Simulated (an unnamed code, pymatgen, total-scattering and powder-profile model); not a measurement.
# Be2BiSb2 from bulk to particle

Space group I4/mmm (no. 139), a = 4.7004 Å, c = 9.9817 Å.

```csv
site,atom,x,y,z
2a,Bi,0,0,0
4e,Sb,1/2,1/2,0.1441
4d,Be,0,1/2,1/4
```

The structure is made up (other elements in a known structure type) and was relaxed with DFT (PBE) in that symmetry; it need not be stable.

The strongest bulk X-ray lines for comparison, Q = 2π/d in Å⁻¹: 1.259 (002), 1.890 (110), 2.271 (112), 2.314 (103), 2.673 (200), 3.419 (105), 3.536 (213), 3.781 (220), 4.223 (116), 4.227 (310), 4.340 (215), 4.433 (303), 5.176 (323), 5.669 (316).

Particles are cut from the crystal about its first atom and not relaxed, so they need not be stoichiometric, and a nominal size takes in whole layers of atoms alone. The x-ray intensity is calculated by the Debye equation, I(Q) = Σ fi fj sin(Qr)/(Qr), with B = 0.55 Å², in vacuum. Maxima above Q = 0.8 Å⁻¹ and a tenth of the highest that stand out by 2 % of it or more (shoulders and weak bumps aren't listed), 20 at most, are given as Q in Å⁻¹ (height with the highest as 100, FWHM above the lower neighbouring dip in Å⁻¹, a dash where overlap or the end of the range hides it). Those well below the first Bragg line are fringes of the particle's shape; in small particles that line itself broadens and may shift down.

A cube (edge 20 Å), Bi107Sb164Be160, 431 atoms:

1.34 (29, -), 1.89 (77, 0.23), 2.30 (100, 0.20), 2.67 (42, -), 3.51 (61, 0.27), 4.30 (45, 0.37), 5.19 (27, -), 5.74 (34, -).

A cube (edge 24 Å), Bi147Sb316Be240, 703 atoms:

0.86 (10, 0.13), 1.31 (13, -), 1.89 (83, 0.20), 2.31 (100, 0.20), 2.66 (44, 0.21), 3.52 (61, -), 4.27 (44, 0.34), 5.19 (25, -), 5.73 (32, -).

A cube (edge 36 Å), Bi403Sb776Be896, 2075 atoms:

1.25 (11, -), 1.89 (81, 0.15), 2.31 (100, 0.16), 2.68 (42, 0.15), 2.95 (10, 0.14), 3.53 (59, 0.17), 3.78 (24, -), 4.24 (38, 0.31), 4.63 (14, -), 5.16 (22, -), 5.35 (19, -), 5.71 (26, -).

Another particle, a sphere, gives: 1.34 (16, -), 1.88 (72, -), 2.30 (100, 0.23), 2.66 (38, -), 3.51 (63, 0.33), 4.29 (46, 0.40), 5.23 (28, -), 5.75 (34, -).

Q (Å⁻¹), I per atom and a bar:
```
     0.50       3725 ########################
     0.61        376 #
     0.72        643 ###
     0.83        423 #
     0.94        269 
     1.07        355 #
     1.18        515 ##
     1.29        733 ###
     1.40        737 ###
     1.51        654 ###
     1.62        767 ###
     1.73       1841 ###########
     1.84       3185 ####################
     1.95       2885 ##################
     2.06       1755 ##########
     2.19       3250 #####################
     2.30       4600 ##############################
     2.41       3053 ###################
     2.52       1632 #########
     2.63       1738 ##########
     2.74       1491 ########
     2.85        878 ####
     2.96        650 ###
     3.08        605 ##
     3.19        471 #
     3.31       1027 #####
     3.42       2358 ##############
     3.54       2852 ##################
     3.65       2116 #############
     3.76       1374 ########
     3.87        962 #####
     3.98        775 ####
     4.09       1143 ######
     4.20       1855 ###########
     4.31       2112 #############
     4.44       1638 #########
     4.55       1130 ######
     4.66        777 ####
     4.77        519 ##
     4.88        445 #
     4.99        704 ###
     5.10       1095 ######
     5.21       1303 #######
     5.32       1225 #######
     5.43        970 #####
     5.56       1028 #####
     5.67       1442 ########
     5.78       1557 #########
     5.89       1193 ######
     6.00        766 ###
```

**Question.** How large is it?

Scherrer's relation in Q reads D ≈ 2π × 0.9/ΔQ. The narrowest strong maximum with a readable width, at 2.30 Å⁻¹ with ΔQ = 0.23 Å⁻¹, gives 25 Å. That is rough: merged lines widen a maximum, a width read above overlapping tails runs narrow, and for a sphere the mean column length is 3/4 of the diameter; in other shapes each line measures the size along its own normal. The particle was a sphere (diameter 24 Å), Bi71Sb132Be112, 315 atoms.

Small-angle scattering of one of these particles (intensity per atom):

```
Q (Å⁻¹)         I
  0.020  1.19e+06
  0.024  1.18e+06
  0.029  1.16e+06
  0.036  1.14e+06
  0.043   1.1e+06
  0.053  1.05e+06
  0.064  9.72e+05
  0.078  8.71e+05
  0.094  7.38e+05
  0.115  5.75e+05
  0.139  3.92e+05
  0.169  2.14e+05
  0.205  7.73e+04
  0.249  1.19e+04
  0.303  5.86e+03
  0.367  1.04e+04
  0.446  2.94e+03
  0.542       814
  0.658  1.01e+03
  0.798       324
  0.969       141
  1.177       576
  1.429       559
```

Q: What does the Guinier range give?

ln I against Q² below Q Rg ≈ 1.1 gives Rg = 12.9 Å (from the coordinates, 12.8 Å). It is the cube (edge 24 Å).

Wall times in the study that this comes from, which may hold more runs than are used here (Be2BiSb2), all on 4 threads of Arm Neoverse N1, shared host:

| program | run | level | atoms | k-mesh | cutoff | wall time |
| --- | --- | --- | --- | --- | --- | --- |
| pymatgen | X-ray powder pattern | – | – | – | – | 2.1 s |
| unnamed code | cell relaxation | PBE | 5 | 9×9×9 | 420 eV | 86 s |

[Logs are printed without paths, hosts, clocks, repeated set-up lines and the standing remarks that a program may print on its own settings, such as how far it seeks lower states.]

[A formula made up here can match a known compound.]
